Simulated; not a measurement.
# Dielectric response of MgSe (110) films

Wanted: ε of rocksalt MgSe (110) by finite fields on slabs, and the band edges against the vacuum where run.

Program: an electronic-structure code. Level of theory: plane-wave DFT, PBEsol, built-in PAW. Results are calculated unless marked as measured.

## Step 1: The structure

The cell holds 10 atoms: 5 Mg and 5 Se. Cell: a = 3.861 Å, b = 5.460 Å, c = 25.722 Å, α = 90.0°, β = 90.0°, γ = 90.0°. It derives from MgSe (rocksalt MgSe). Vacuum lies along c.

## Step 2: Relaxation, 10 atoms, units 5

The structure is relaxed first, because levels and dipoles at a surface follow the positions of the outer atoms.

input.yaml

```yaml
crystal:
  lattice:
    - [3.86080303, 0.0, 0.0]
    - [0.0, 5.46, 0.0]
    - [0.0, 0.0, 25.7216060506]
  atoms:
    - { symbol: Mg, position: [0.5, 0.5, 0.3499003904] }
    - { symbol: Se, position: [0.5, 0.0, 0.3499003904] }
    - { symbol: Mg, position: [0.0, 0.0, 0.4249501952] }
    - { symbol: Se, position: [0.0, 0.5, 0.4249501952] }
    - { symbol: Mg, position: [0.5, 0.5, 0.5] }
    - { symbol: Se, position: [0.5, 0.0, 0.5] }
    - { symbol: Mg, position: [0.0, 0.0, 0.5750498048] }
    - { symbol: Se, position: [0.0, 0.5, 0.5750498048] }
    - { symbol: Mg, position: [0.5, 0.5, 0.6500996096] }
    - { symbol: Se, position: [0.5, 0.0, 0.6500996096] }
kpoints:
  mp_grid: { grid: [8, 6, 1] }
hamiltonian:
  xc: pbesol
scf:
  occupations: { method: fixed }
  convergence: { dr2_threshold: 1.0e-09 }
efield:
  axis: 3
  dipole_correction: true
  ramp_position: 0.97
  ramp_width: 0.06
relax:
  f_tol: 0.003
  max_steps: 100
output:
  eigenvalues: true
  write_potential: true
  write_density: true
  volumetric_format: npy
```

The run is started by

```bash
> dft run input.yaml --threads 4 --pin off --max-ram 12288MiB --backend cpu --events-out ev --progress --plain --runs-dir out
```

Numbers of over 12 decimals in the logs are rounded to 6 here.

What it wrote:

```text
Engine: dft, aarch64-unknown-linux-gnu
Pseudopotentials: kind: paw
Pseudopotential: Mg, paw, valence charge 10, recommended cutoff 420 eV (normal), Mg.paw
Pseudopotential: Se, paw, valence charge 16, recommended cutoff 420 eV (normal), Se.paw
Functional definition: PBEsol
  exchange = pbesol_x
  correlation = pbesol_c
Crystal: 10 atoms, lattice volume = 542.211 Å³
Basis set: ecut = 420 eV, 10639 PW (Γ), exchange–correlation on 54×80×360 points (8 copies of the dense FFT grid, shifted against one another)
Bands: 78, of which v1, the nominal top of the filled ones, is band 65 counted from 1 (64 counted from 0)
Symmetry: 4 space group operations
k-points: 20 of 48
Non-local potential: Mg, projectors of the file, l = 0: 3, l = 1: 2, l = 2: 1
Non-local potential: Se, projectors of the file, l = 0: 2, l = 1: 2, l = 2: 3, l = 3: 1
PAW form: soft (Blöchl's): semilocal exchange-correlation on the pseudo side does not see the compensation charge
PAW frozen core: Mg, regenerated for the run's functional, and the local potential with it (the file was generated under x = pbe(κ = 0.804, μ = 0.219515), c = pbe(β = 0.066725))
PAW frozen core: Se, regenerated for the run's functional, and the local potential with it (the file was generated under x = pbe(κ = 0.804, μ = 0.219515), c = pbe(β = 0.066725))
PAW one-centre angular grid: Mg, 110 points (default); XC on 64 Gauss nodes
PAW one-centre angular grid: Se, 590 points (default); XC on 64 Gauss nodes
Initial density: superposition of atomic densities (neutral atoms: chi_scale 0, normalization atom), corrected by the library's trained network
Initial wavefunctions: pseudopotential atomic-orbital guess
Functional: x = pbesol(κ = 0.804, μ = 0.123457), c = pbesol(β = 0.046)
SCF iter   1: F=—  HF=-36691.359769 eV  |F-HF|=—  |Δ(HF+E_count)|=         —  Δρ=1.64e-3  dr2=1.74e-2  ethr=1.77e-3  p=-0.000 e·Å  D=-1.49e-14 V/Å  ΔV_dip=0.00 eV  dr2_dipole=1.22e-8  V_vac-E_F(+/−)=4.19/4.19 eV  ⟨swp⟩=5.6  Hψ=4929  notcnv=0  defer=214
efield: sawtooth ramp at fractional position 0.9700 (set: `efield.ramp_position`, or a place that a band, a saddle search or an elastic batch's reference lends), width 0.0600; the density the first Hamiltonian is built on has a dipole p = -0.000 e·Å; the dipole correction subtracts the counter field D = -1.49e-14 V/Å, which shifts the + side's vacuum level by +0.00 eV against the − side's; the planar-averaged density in the ramp window peaks in size at 1.2e-6 e/Å³
preconditioner: auto → Resta (q_TF=auto, 2.150 Å⁻¹)  ε∞=2.2  [insulator: Δε(μ)=0.356 eV  Ē_g=9.181 eV  n_scr=96 (ndim 8)  ℏωp=10.1 eV  f_vac=0.575  ε∞_Penn≈2.2  vacuum switching on, ρ_ref=6.1e-3 e/Å³]
SCF iter   2: F=—  HF=-36691.356012 eV  |F-HF|=—  |Δ(HF+E_count)|=   3.76e-3  Δρ=7.35e-4  dr2=2.71e-3  ethr=1.34e-5  p=-0.000 e·Å  D=-2.16e-5 V/Å  ΔV_dip=0.00 eV  dr2_dipole=3.00e-8  V_vac-E_F(+/−)=4.21/4.21 eV  ⟨swp⟩=3.0  Hψ=3095  notcnv=0  defer=220
density mixer auto → msr1: gapped (density of states about μ 0.19 of a free-electron gas's, 96 screened modes)
SCF iter   3: F=—  HF=-36691.356757 eV  |F-HF|=—  |Δ(HF+E_count)|=   7.45e-4  Δρ=2.58e-4  dr2=4.62e-4  ethr=2.08e-6  p=0.000 e·Å  D=3.17e-5 V/Å  ΔV_dip=-0.00 eV  dr2_dipole=8.57e-8  V_vac-E_F(+/−)=4.22/4.22 eV  ⟨swp⟩=2.3  Hψ=2237  notcnv=0  defer=220
SCF iter   4: F=—  HF=-36691.356873 eV  |F-HF|=—  |Δ(HF+E_count)|=   1.16e-4  Δρ=7.82e-5  dr2=9.98e-5  ethr=3.56e-7  p=-0.000 e·Å  D=-3.92e-5 V/Å  ΔV_dip=0.00 eV  dr2_dipole=1.31e-7  V_vac-E_F(+/−)=4.22/4.22 eV  ⟨swp⟩=2.0  Hψ=1807  notcnv=0  defer=220
SCF iter   5: F=—  HF=-36691.356872 eV  |F-HF|=—  |Δ(HF+E_count)|=   4.15e-7  Δρ=2.76e-5  dr2=6.87e-6  ethr=7.68e-8  p=0.000 e·Å  D=2.60e-5 V/Å  ΔV_dip=-0.00 eV  dr2_dipole=5.77e-8  V_vac-E_F(+/−)=4.22/4.22 eV  ⟨swp⟩=2.0  Hψ=1736  notcnv=0  defer=208
SCF iter   6: F=—  HF=-36691.356741 eV  |F-HF|=—  |Δ(HF+E_count)|=   1.31e-4  Δρ=7.08e-6  dr2=4.57e-7  ethr=5.29e-9  p=-0.000 e·Å  D=-2.80e-5 V/Å  ΔV_dip=0.00 eV  dr2_dipole=6.64e-8  V_vac-E_F(+/−)=4.22/4.22 eV  ⟨swp⟩=2.0  Hψ=1904  notcnv=0  defer=197
SCF iter   7: F=—  HF=-36691.356741 eV  |F-HF|=—  |Δ(HF+E_count)|=   4.49e-7  Δρ=3.02e-6  dr2=3.09e-7  ethr=3.51e-10  p=0.000 e·Å  D=4.03e-5 V/Å  ΔV_dip=-0.00 eV  dr2_dipole=1.40e-7  V_vac-E_F(+/−)=4.22/4.22 eV  ⟨swp⟩=2.2  Hψ=1789  notcnv=0  defer=197
SCF iter   8: F=—  HF=-36691.356741 eV  |F-HF|=—  |Δ(HF+E_count)|=   1.68e-8  Δρ=1.25e-6  dr2=2.54e-8  ethr=2.38e-10  p=-0.000 e·Å  D=-9.85e-6 V/Å  ΔV_dip=0.00 eV  dr2_dipole=8.32e-9  V_vac-E_F(+/−)=4.22/4.22 eV  ⟨swp⟩=2.0  Hψ=1715  notcnv=0  defer=197
SCF iter   9: F=—  HF=-36691.356741 eV  |F-HF|=—  |Δ(HF+E_count)|=   1.29e-8  Δρ=4.52e-7  dr2=1.42e-9  ethr=1.96e-11  p=-0.000 e·Å  D=-5.13e-7 V/Å  ΔV_dip=0.00 eV  dr2_dipole=1.96e-11  V_vac-E_F(+/−)=4.22/4.22 eV  ⟨swp⟩=2.0  Hψ=1780  notcnv=0  defer=197
SCF iter  10: F=-36691.356741 eV  HF=-36691.356741 eV  |F-HF|=4.37e-10  |Δ(HF+E_count)|=   2.26e-9  Δρ=1.55e-7  dr2=1.51e-10  ethr=1.00e-12  p=-0.000 e·Å  D=-2.05e-7 V/Å  ΔV_dip=0.00 eV  dr2_dipole=3.51e-12  V_vac-E_F(+/−)=4.22/4.22 eV  ⟨swp⟩=23.4  Hψ=12106  notcnv=0
SCF 1 converged in 10 iterations: F = -36691.356741 eV  dr2 = 1.51e-10
  greatest PAW one-centre occupation: 1.000 electrons in one spin orbital (limit 2), on the Mg atom at site 2 (counted from 0), in its partial waves of l = 0
relax step   1: F+E_penalty+E_count = -36691.35674139 eV  Δ(F+E_penalty+E_count) = +0.000e0 eV  max|allowed force component| = 9.145e-1 eV/Å  Δτ_max = 0.0000 Å  (10 SCF iters, accepted)
Initial density: handed on by an earlier stage of this run
Initial wavefunctions: those handed on with the density
iter 1 solved again at ethr=6.33e-5 eV; its pass at ethr=3.10e-3 eV (dr2=8.22e-2 eV) is discarded
SCF iter   1: F=—  HF=-36691.635933 eV  |F-HF|=—  |Δ(HF+E_count)|=         —  Δρ=2.27e-3  dr2=8.11e-2  ethr=6.33e-5  p=-0.000 e·Å  D=-2.05e-7 V/Å  ΔV_dip=0.00 eV  dr2_dipole=1.02e-11  V_vac-E_F(+/−)=4.33/4.33 eV  ⟨swp⟩=1.6  Hψ=5373  notcnv=0  defer=216
efield: sawtooth ramp at fractional position 0.9700 (set: `efield.ramp_position`, or a place that a band, a saddle search or an elastic batch's reference lends), width 0.0600; the density the first Hamiltonian is built on has a dipole p = -0.000 e·Å; the dipole correction subtracts the counter field D = -2.05e-7 V/Å, which shifts the + side's vacuum level by +0.00 eV against the − side's; the planar-averaged density in the ramp window peaks in size at 3.7e-6 e/Å³
[...]
SCF iter   8: F=—  HF=-36691.670492 eV  |F-HF|=—  |Δ(HF+E_count)|=   1.42e-7  Δρ=1.14e-6  dr2=9.43e-9  ethr=6.75e-11  p=-0.000 e·Å  D=-4.83e-6 V/Å  ΔV_dip=0.00 eV  dr2_dipole=1.19e-9  V_vac-E_F(+/−)=4.83/4.82 eV  ⟨swp⟩=2.0  Hψ=1826  notcnv=0  defer=187  κ⁻¹=6.4e-7(r=7)
SCF iter   9: F=—  HF=-36691.670492 eV  |F-HF|=—  |Δ(HF+E_count)|=   9.10e-9  Δρ=4.94e-7  dr2=1.70e-9  ethr=7.25e-12  p=0.000 e·Å  D=8.41e-7 V/Å  ΔV_dip=-0.00 eV  dr2_dipole=2.56e-10  V_vac-E_F(+/−)=4.83/4.83 eV  ⟨swp⟩=2.0  Hψ=1722  notcnv=0  defer=187  κ⁻¹=1.1e-7(r=8)
SCF iter  10: F=-36691.670492 eV  HF=-36691.670492 eV  |F-HF|=1.27e-9  |Δ(HF+E_count)|=   1.35e-9  Δρ=2.38e-7  dr2=2.55e-10  ethr=1.00e-12  p=-0.000 e·Å  D=-1.15e-6 V/Å  ΔV_dip=0.00 eV  dr2_dipole=3.11e-12  V_vac-E_F(+/−)=4.83/4.83 eV  ⟨swp⟩=18.1  Hψ=9748  notcnv=0
SCF 3 converged in 10 iterations: F = -36691.670492 eV  dr2 = 2.55e-10
relax step   3: F+E_penalty+E_count = -36691.67049203 eV  Δ(F+E_penalty+E_count) = -2.444e-2 eV  max|allowed force component| = 6.918e-2 eV/Å  Δτ_max = 0.0729 Å  (10 SCF iters, accepted)
[...]
relax step   4: F+E_penalty+E_count = -36691.67186576 eV  Δ(F+E_penalty+E_count) = -1.374e-3 eV  max|allowed force component| = 8.881e-3 eV/Å  Δτ_max = 0.0197 Å  (8 SCF iters, accepted)
[...]
relax step   5: F+E_penalty+E_count = -36691.67185472 eV  Δ(F+E_penalty+E_count) = +1.104e-5 eV  max|allowed force component| = 1.383e-2 eV/Å  Δτ_max = 0.0124 Å  (8 SCF iters, rejected (line search))
SCF iter   1: F=—  HF=-36691.672145 eV  |F-HF|=—  |Δ(HF+E_count)|=         —  Δρ=1.19e-4  dr2=1.65e-4  ethr=1.16e-6  p=-0.000 e·Å  D=-3.44e-6 V/Å  ΔV_dip=0.00 eV  dr2_dipole=3.80e-10  V_vac-E_F(+/−)=4.81/4.80 eV  ⟨swp⟩=3.0  Hψ=2533  notcnv=0  defer=220
efield: sawtooth ramp at fractional position 0.9700 (set: `efield.ramp_position`, or a place that a band, a saddle search or an elastic batch's reference lends), width 0.0600; the density the first Hamiltonian is built on has a dipole p = -0.000 e·Å; the dipole correction subtracts the counter field D = -3.44e-6 V/Å, which shifts the + side's vacuum level by +0.00 eV against the − side's; the planar-averaged density in the ramp window peaks in size at 5.2e-6 e/Å³
preconditioner: auto → Resta (q_TF=auto, 2.150 Å⁻¹)  ε∞=2.2  [insulator: Δε(μ)=0.771 eV  Ē_g=9.337 eV  n_scr=96 (ndim 8)  ℏωp=10.1 eV  f_vac=0.583  ε∞_Penn≈2.2  vacuum switching on, ρ_ref=6.3e-3 e/Å³]
SCF iter   2: F=—  HF=-36691.672110 eV  |F-HF|=—  |Δ(HF+E_count)|=   3.52e-5  Δρ=5.56e-5  dr2=2.41e-5  ethr=1.27e-7  p=0.000 e·Å  D=2.71e-7 V/Å  ΔV_dip=-0.00 eV  dr2_dipole=1.86e-10  V_vac-E_F(+/−)=4.81/4.81 eV  ⟨swp⟩=2.0  Hψ=2062  notcnv=0  defer=219  κ⁻¹=1.0e0(r=1)
density mixer auto → broyden: gapped, where msr1 would fit the directions that read negative (density of states about μ 0.14 of a free-electron gas's, 96 screened modes)
SCF iter   3: F=—  HF=-36691.672105 eV  |F-HF|=—  |Δ(HF+E_count)|=   5.38e-6  Δρ=2.97e-5  dr2=5.96e-6  ethr=1.86e-8  p=-0.000 e·Å  D=-2.67e-6 V/Å  ΔV_dip=0.00 eV  dr2_dipole=1.65e-10  V_vac-E_F(+/−)=4.81/4.81 eV  ⟨swp⟩=2.0  Hψ=1758  notcnv=0  defer=150  κ⁻¹=1.2e-1(r=2)
SCF iter   4: F=—  HF=-36691.671975 eV  |F-HF|=—  |Δ(HF+E_count)|=   1.29e-4  Δρ=9.22e-6  dr2=5.22e-7  ethr=4.58e-9  p=-0.000 e·Å  D=-2.18e-7 V/Å  ΔV_dip=0.00 eV  dr2_dipole=8.24e-11  V_vac-E_F(+/−)=4.81/4.81 eV  ⟨swp⟩=2.0  Hψ=1753  notcnv=0  defer=137  κ⁻¹=9.1e-3(r=3)
SCF iter   5: F=—  HF=-36691.671975 eV  |F-HF|=—  |Δ(HF+E_count)|=   1.02e-7  Δρ=2.87e-6  dr2=3.23e-8  ethr=4.01e-10  p=-0.000 e·Å  D=-2.52e-6 V/Å  ΔV_dip=0.00 eV  dr2_dipole=1.33e-10  V_vac-E_F(+/−)=4.81/4.81 eV  ⟨swp⟩=2.0  Hψ=1887  notcnv=0  defer=137  κ⁻¹=2.3e-4(r=4)
SCF iter   6: F=—  HF=-36691.671975 eV  |F-HF|=—  |Δ(HF+E_count)|=   1.64e-8  Δρ=5.42e-7  dr2=2.33e-9  ethr=2.48e-11  p=0.000 e·Å  D=1.03e-6 V/Å  ΔV_dip=-0.00 eV  dr2_dipole=4.07e-10  V_vac-E_F(+/−)=4.81/4.81 eV  ⟨swp⟩=2.0  Hψ=1783  notcnv=0  defer=137  κ⁻¹=7.2e-5(r=5)
SCF iter   7: F=-36691.671975 eV  HF=-36691.671975 eV  |F-HF|=1.32e-9  |Δ(HF+E_count)|=   2.18e-9  Δρ=2.75e-7  dr2=4.57e-10  ethr=1.00e-12  p=-0.000 e·Å  D=-1.88e-6 V/Å  ΔV_dip=0.00 eV  dr2_dipole=3.32e-11  V_vac-E_F(+/−)=4.81/4.81 eV  ⟨swp⟩=14.7  Hψ=9156  notcnv=0
SCF 6 converged in 7 iterations: F = -36691.671975 eV  dr2 = 4.57e-10
relax step   6: F+E_penalty+E_count = -36691.67197550 eV  Δ(F+E_penalty+E_count) = -1.097e-4 eV  max|allowed force component| = 9.664e-4 eV/Å  Δτ_max = 0.0055 Å  (7 SCF iters, accepted)
SCF converged after 7 iterations
Stability not checked: this state was not tested for a lower state beside it, because the mixer in use, unlike msr1, does not test its closes by its own steps (another_mixer; see scf.mixing.algorithm and scf.lower_state_search)
Free energy (F): -36691.671975 eV
Harris-Foulkes:  -36691.671975 eV  (|F-HF|=1.32e-9)
Internal energy: -36691.671975 eV  (E = F + TS)
E sigma→0 (E₀):  -36691.671975 eV
Fermi energy:    0.053736 eV
Dipole field:    D = 0.000003 V/Å  (p = 0.000008 e·Å, saw-weighted, corrected)
Work function:   Φ+ = 4.8110 eV   Φ− = 4.8110 eV
Levels:          The Fermi level and band energies are counted from a zero that moves with the ramp; work functions are not
--- Per-component energies (eV) ---
  E_band       = -4548.645892
  E_kinetic    = 979.018353
  E_local      = -144005.835678  (includes V_loc(G=0)·N_el)
  E_nonlocal   = -2487.400566
  E_hartree    = 70345.677050
  E_xc         = -663.978151
  E_vxc        = -681.666321  (∫ρ·V_xc dr)
  E_paw        = -10744.763755  (= ΣΔE_a)
  E_vpaw       = 955.890387  (= ΣTr[D̂ρ^β])
  E_aug_tail   = -0.003002  (compensation charges beyond the density's cutoff)
  E_efield     = 0.000000  (sawtooth field / dipole correction)
  E_vefield    = -0.000000  (∫n·V_field dr)
  E_ewald      = 49880.277209
  E_core_change = 5.336564  (= ΣΔE_core)
  E_smearing   = -0.000000  (= −TS)
  E_closure    = 0.000000  (closes the sum)
  Σ components = -36691.671975   (vs F -36691.671975, Δ=0.00e0)
--- Forces (eV/Å), atoms counted from 1 ---
  atom   1  Mg     0.00000000     0.00000000    -0.00006193
  atom   2  Se     0.00000000     0.00000000     0.00094729
  atom   3  Mg     0.00000000     0.00000000    -0.00002692
  atom   4  Se     0.00000000     0.00000000     0.00015312
  atom   5  Mg     0.00000000     0.00000000     0.00002228
  atom   6  Se     0.00000000     0.00000000    -0.00003129
  atom   7  Mg     0.00000000     0.00000000     0.00007190
  atom   8  Se     0.00000000     0.00000000    -0.00018720
  atom   9  Mg     0.00000000     0.00000000     0.00007518
  atom  10  Se     0.00000000     0.00000000    -0.00096684
  max |Σ_I F_I| component: 4.41e-6 eV/Å
--- Band table (eV; the first three rows and the last of 20) ---
  k-point 0: bands = [... 61 lower, -0.7077, -0.3529, 0.0330, 0.0537, 0.8280, 1.7348, 2.3553, 3.4051, ... 9 higher]
  k-point 1: bands = [... 61 lower, -0.7400, -0.4097, -0.0123, 0.0122, 1.4406, 1.9000, 2.5926, 3.4904, ... 9 higher]
  k-point 2: bands = [... 61 lower, -0.7744, -0.5916, -0.0761, -0.0482, 2.1535, 2.4522, 3.0702, 3.3592, ... 9 higher]
  k-point 19: bands = [... 61 lower, -1.3778, -1.2904, -1.0026, -0.4706, 2.6861, 3.5632, 4.0370, 4.1263, ... 9 higher]
--- Relaxed structure (6 steps of the walk, 5 accepted, 0 SCFs on fresh bases) ---
  F+E_penalty+E_count = -36691.67197550 eV   max|allowed force component| = 9.664e-4 eV/Å
  atoms:
    - { symbol: Mg, position: [0.5, 0.5, 0.359901] }
    - { symbol: Se, position: [0.5, 0.0, 0.347947] }
    - { symbol: Mg, position: [0.0, 0.0, 0.419336] }
    - { symbol: Se, position: [0.0, 0.5, 0.425929] }
    - { symbol: Mg, position: [0.5, 0.5, 0.500000] }
    - { symbol: Se, position: [0.5, 0.0, 0.500000] }
    - { symbol: Mg, position: [0.0, 0.0, 0.580664] }
    - { symbol: Se, position: [0.0, 0.5, 0.574071] }
    - { symbol: Mg, position: [0.5, 0.5, 0.640099] }
    - { symbol: Se, position: [0.5, 0.0, 0.652053] }
```

It took 2.5 min on 4 threads of Arm Neoverse V1, shared host; peak memory 1.5 GiB; 9.8 min of CPU time.

Step by step:

```
step  energy less that of the first step (eV)  largest force component (eV/Å)
   1                                   0.0000                          0.9145
   2                                  -0.2893                          0.2677
   3                                  -0.3138                          0.0692
   4                                  -0.3151                          0.0089
   5                                  -0.3151                          0.0138
   6                                  -0.3152                          0.0010
```

Relaxation step 5 was tried and not accepted.

Forces are held to the 4 operations that the run works with; a distortion that breaks them can't arise in this run.

The atoms that moved most (Å):

```csv
atom,dx,dy,dz,length
Mg1,0.000,0.000,0.257,0.257
Mg9,0.000,0.000,-0.257,0.257
Mg3,0.000,0.000,-0.144,0.144
Mg7,0.000,0.000,0.144,0.144
Se10,0.000,0.000,0.050,0.050
Se2,0.000,0.000,-0.050,0.050
Se4,0.000,0.000,0.025,0.025
Se8,0.000,0.000,-0.025,0.025
```

Final coordinates:

```cif
data_structure
_symmetry_space_group_name_H-M 'P 1'
_symmetry_Int_Tables_number 1
_cell_length_a 3.8608
_cell_length_b 5.4600
_cell_length_c 25.7216
_cell_angle_alpha 90.000
_cell_angle_beta 90.000
_cell_angle_gamma 90.000
_cell_volume 542.21
loop_
_atom_site_label
_atom_site_type_symbol
_atom_site_fract_x
_atom_site_fract_y
_atom_site_fract_z
_atom_site_occupancy
Mg1 Mg 0.50000 0.50000 0.35990 1
Se2 Se 0.50000 0.00000 0.34795 1
Mg3 Mg 0.00000 0.00000 0.41934 1
Se4 Se 0.00000 0.50000 0.42593 1
Mg5 Mg 0.50000 0.50000 0.50000 1
Se6 Se 0.50000 0.00000 0.50000 1
Mg7 Mg 0.00000 0.00000 0.58066 1
Se8 Se 0.00000 0.50000 0.57407 1
Mg9 Mg 0.50000 0.50000 0.64010 1
Se10 Se 0.50000 0.00000 0.65205 1
```

Numbers from this step:

| Item | Value |
| --- | --- |
| gap on the k-mesh | 0.7742 eV |
| dipole along the normal | 8.48e-6 e·Å |
| ionisation energy, upper face | 4.811 eV |
| electron affinity, upper face | 4.037 eV |

Running mean over 1.93 Å of the planar mean; the ramp of the sawtooth is left out. Table of electron's electrostatic potential energy less the highest filled level by z:

```csv
z (Å),electron's electrostatic potential energy less the highest filled level (eV)
3.5,4.81
4.0,4.81
4.5,4.81
5.0,4.81
5.5,4.80
6.0,4.78
6.5,4.71
7.0,4.42
7.5,3.38
8.0,1.42
8.5,-1.19
9.0,-2.88
9.5,-3.64
10.0,-4.26
10.5,-3.80
11.0,-3.33
11.5,-2.98
12.0,-2.84
12.5,-3.04
13.0,-3.07
13.5,-2.93
14.0,-2.85
14.5,-3.19
15.0,-3.53
15.5,-4.16
16.0,-4.01
16.5,-3.22
17.0,-2.14
17.5,0.263
18.0,2.64
18.5,4.08
19.0,4.62
19.5,4.76
20.0,4.80
20.5,4.81
21.0,4.81
21.5,4.81
22.0,4.81
22.5,4.81
```

The relaxation took 6 steps and lowered the energy by 0.32 eV; the largest force on the free atoms ends at 9.7e-4 eV/Å.

The gap is 0.77 eV, with the valence edge 4.81 eV and the conduction edge 4.04 eV under the upper vacuum level.

[end of part 1 of 4]

[Logs are printed without paths, hosts, clocks, repeated set-up lines and the standing remarks that a program may print on its own settings, such as how far it seeks lower states.]

[Hosts, paths, dates, database ids (printed as entryN), source tags and the programs' standing remarks are cut or masked in the printed files.]

[Maps of the electrostatic potential energy from the program leave out the sawtooth potential of an applied field or a dipole correction, so their vacuum need not be flat; planar profiles and work functions include it.]
